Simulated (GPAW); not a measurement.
# Cd4Se3S (ordered alloy, started on the zincblende lattice) (P-43m): G0W0 with GPAW, start to end, part 2 of 2

Wanted: ground state, empty states, screening and self-energy for Cd4Se3S (ordered alloy, started on the zincblende lattice) (P-43m).

GPAW 26.7.0; PBE and many-body steps on it, plane waves. Known limits of the many-body steps: not at the basis limit; no spin-orbit coupling; coarse k mesh.

So far. Step 2 (Ground state): The gap is direct, at Γ. Step 3 (Empty states on the mesh, 2×2×2 mesh, 141 bands): On this mesh the gap is 0.596 eV.

The structure was built from a prototype and need not be the compound's stable phase.

## 4. Screening and self-energy, 2×2×2 mesh, 131 bands, screening to 40 eV

G0W0 replaces the xc potential by the self-energy, built once from these orbitals. Only a window of levels is corrected, while the sums run over the empty bands that the input names.

This step: G0W0 on PBE, plane waves, PAW.

Contents of run.py:

```python
import json
import numpy as np
from gpaw.mpi import world
from gpaw.response.g0w0 import G0W0

gw = G0W0('full.gpw',
    filename='gw',
    kpts=[0],
    bands=(34, 38),
    ecut=40,
    nbands=131,
    integrate_gamma='WS',
    ppa=True)
gw.calculate()
res = {mode: {k: v for k, v in r.items() if k != 'sigma_eskwn'}
       for mode, r in gw.all_results.items()}

if world.rank == 0:
    with open('result.json', 'w') as f:
        json.dump(res, f, default=lambda x: x.tolist())
```

The run is started by

```bash
$ mpirun -n 4 gpaw python run.py
```

Numbers of over 12 decimals in the logs are rounded to 6 here.

Log:

```text
Using integrator: PointIntegrator
FrequencyGridDescriptor(from 0.000+0.000j to 0.000+27.211j eV, 2 points)
Nonperiodic BCs:  [False False False]
Using integrator: PointIntegrator
FrequencyGridDescriptor(from 0.000+0.000j to 0.000+27.211j eV, 2 points)
Nonperiodic BCs:  [False False False]
  ___  _ _ _
 |   || | | |
 | | || | | |
 |__ ||_____|
 |___|

BZ k-points: Symmetries present (total): 24

  [... matrices ...]
8 k-points: 2 x 2 x 2 Monkhorst-Pack grid + [1/4,1/4,1/4]
4 k-points in the irreducible part of the Brillouin zone
       k-points in crystal coordinates                weights
   0:     0.00000000    0.00000000    0.00000000          1/8
   1:     0.50000000    0.00000000    0.00000000          3/8
   2:     0.50000000    0.50000000    0.00000000          3/8
   3:     0.50000000    0.50000000    0.50000000          1/8

Distributing spins, k-points and bands (1 x 1 x 4) over 4 processes
Number of blocks: 1

Quasi particle states:
k-points (IBZ indices): [0]
Band range: (34, 38)
  [... matrices ...]
Computational parameters:
Plane wave cut-off: 40 eV
Number of bands: 131
Coulomb cutoff: None
Broadening: 0.1 eV

fxc modes: GW
Kernel: RPA
Using Godby-Needs plasmon-pole approximation:
  Fitting energy: i*E0, E0 = 1.000 Hartree
Summing all q:

Calculating screened Coulomb potential
No Coulomb truncation
FrequencyGridDescriptor(from 0.000+0.000j to 0.000+27.211j eV, 2 points)
Removing empty qpoint cache files...

Calculating chi0 body with:
    Ground state adapter containing:
    Number of spins: 1
    Number of kpoints: 8
    Number of irreducible kpoints: 4
    Number of completely occupied states: 36
    Number of partially occupied states: 36
    Occupied states memory: 14.83154296875 M / cpu

    Linear response parametrization:
    q_c: [0.0, 0.0, 0.0]
    Number of frequency points: 2
    Planewave cutoff: 40.0
    Number of bands: 131
    Number of planewaves: 123
    Broadening (eta): 1e-06
    comm.size: 4
    kncomm.size: 4
    blockcomm.size: 1

    Memory estimate of potentially large arrays:
        chi0_wGG: 0.461700 M / cpu
Integrating chi0 body.

Symmetries of q_c:
    Direct symmetries (Uq -> q): 24
    Indirect symmetries (TUq -> q): 24
In total 48 allowed symmetries.

  [... matrices ...]
4 groups of equivalent kpoints. 50.0% reduction.

Integral kind: response function
Integrating chi0 head and wings.

Symmetries of q_c:
    Direct symmetries (Uq -> q): 24
    Indirect symmetries (TUq -> q): 24
In total 48 allowed symmetries.

  [... matrices ...]
4 groups of equivalent kpoints. 50.0% reduction.

Integral kind: response function wings

Calculating chi0 body with:
    Ground state adapter containing:
    Number of spins: 1
    Number of kpoints: 8
    Number of irreducible kpoints: 4
    Number of completely occupied states: 36
    Number of partially occupied states: 36
    Occupied states memory: 14.83154296875 M / cpu

    Linear response parametrization:
[... the further q-points ...]

Results:
f:      Occupation numbers
eps:     KS-eigenvalues [eV]
vxc:     KS vxc [eV]
exx:     Exact exchange [eV]
sigma:   Self-energies [eV]
dsigma:  Self-energy derivatives
Z:       Renormalization factors
qp:      QP-energies [eV]

k-point 0 (0): (0.000, 0.000, 0.000)                GW
band       f     eps     vxc     exx   sigma  dsigma       Z      qp
                                                                   GW
  34   1.000   3.121 -17.173 -19.778   2.648  -0.276   0.784   3.154
  35   1.000   3.121 -17.173 -19.778   2.648  -0.276   0.784   3.155
  36   0.000   3.717 -12.483  -8.758  -2.958  -0.242   0.805   4.335
  37   0.000   6.319  -9.596  -6.008  -3.328  -0.236   0.809   6.530
```

Run time: 15 s. Hardware: 4 MPI ranks of Arm Neoverse V2, shared host; peak memory 1.5 GiB; 58 s of CPU time.

This step gave:

| Quantity | Value |
| --- | --- |
| G0W0 gap on the points computed | 1.181 eV |
| least direct G0W0 gap on the computed points | 1.181 eV |
| Z at the valence top | 0.7836 |
| Z at the conduction bottom | 0.8050 |
| starting gap on the mesh | 0.5959 eV |
| k of the valence top | 0, 0, 0 |
| k of the conduction bottom | 0, 0, 0 |

The gap on the mesh goes from 0.60 eV to 1.18 eV, a correction of +0.58 eV.

Limits: finite bands, cutoff and mesh; no spin-orbit coupling; coarse k mesh. v1 is the top filled band, c1 the lowest empty one. The levels before and after the correction (eV, zero at the valence-band top of each column):

|  | conduction bottom | valence top |
| --- | --- | --- |
| Kohn-Sham | 0.60 | 0.00 |
| G0W0 | 1.18 | 0.00 |

|  | level | energy (eV) |
| --- | --- | --- |
| Kohn-Sham | Γ v2-v1 | 0.000 |
| Kohn-Sham | Γ c1 | 0.596 |
| Kohn-Sham | Γ c2 | 3.198 |
| G0W0 | Γ v2-v1 | 0.000 |
| G0W0 | Γ c1 | 1.181 |
| G0W0 | Γ c2 | 3.375 |

## 5. Where the time went

Times are wall times on 4 MPI ranks of Arm Neoverse V2, shared host, good to a factor of about two.

| step | time | share | memory (GiB) |
| --- | --- | --- | --- |
| ground state | 35 s | 47 % | 0.78 |
| empty states on the mesh | 26 s | 34 % | 1.0 |
| screening and self-energy | 15 s | 19 % | 1.5 |

## 6. Summary of results

```yaml
pbe_gap: 0.60 eV, direct
g0w0_gap_on_the_mesh: 1.18 eV
gw_settings: 2×2×2 mesh, 131 bands, screening to 40 eV, Godby-Needs plasmon pole
known_limits: not at the basis limit; no spin-orbit coupling; coarse k mesh
```

What this shows: G0W0 moves the gap on the mesh from 0.60 eV to 1.18 eV (+0.58 eV), with Z of 0.78 and 0.81 at the edges. Only 1 of the mesh's irreducible points was corrected, so a valley elsewhere could overtake. Bands and cutoff are finite, so the gap is not at the basis limit. The miss can reach some tenths of an eV and take either sign; the mesh is an error of its own. These stock PAW sets were not made for GW; the filled d or f shell of Se lies in the frozen core, which bears on start and correction. In the G0W0 run levels were corrected at 1 k point alone, so a gap called «on the mesh» is the least over those, and an edge elsewhere would be missed. The 2×2×2 mesh is coarse for this cell, which bears on the long-range parts of exchange and screening. The many-body steps are scalar-relativistic: spin-orbit coupling is not in them.

[Paths, hosts, dates, memory and timing lines, banners, echoed tables and standing remarks are left out of the program output.]

[Logs are printed without paths, hosts, clocks, repeated set-up lines and the standing remarks that a program may print on its own settings, such as how far it seeks lower states.]

[Runs of the session that timed out or met a known fault of the program may be left out.]

[Hosts, paths, dates, database ids (printed as entryN), source tags and the programs' standing remarks are cut or masked in the printed files.]
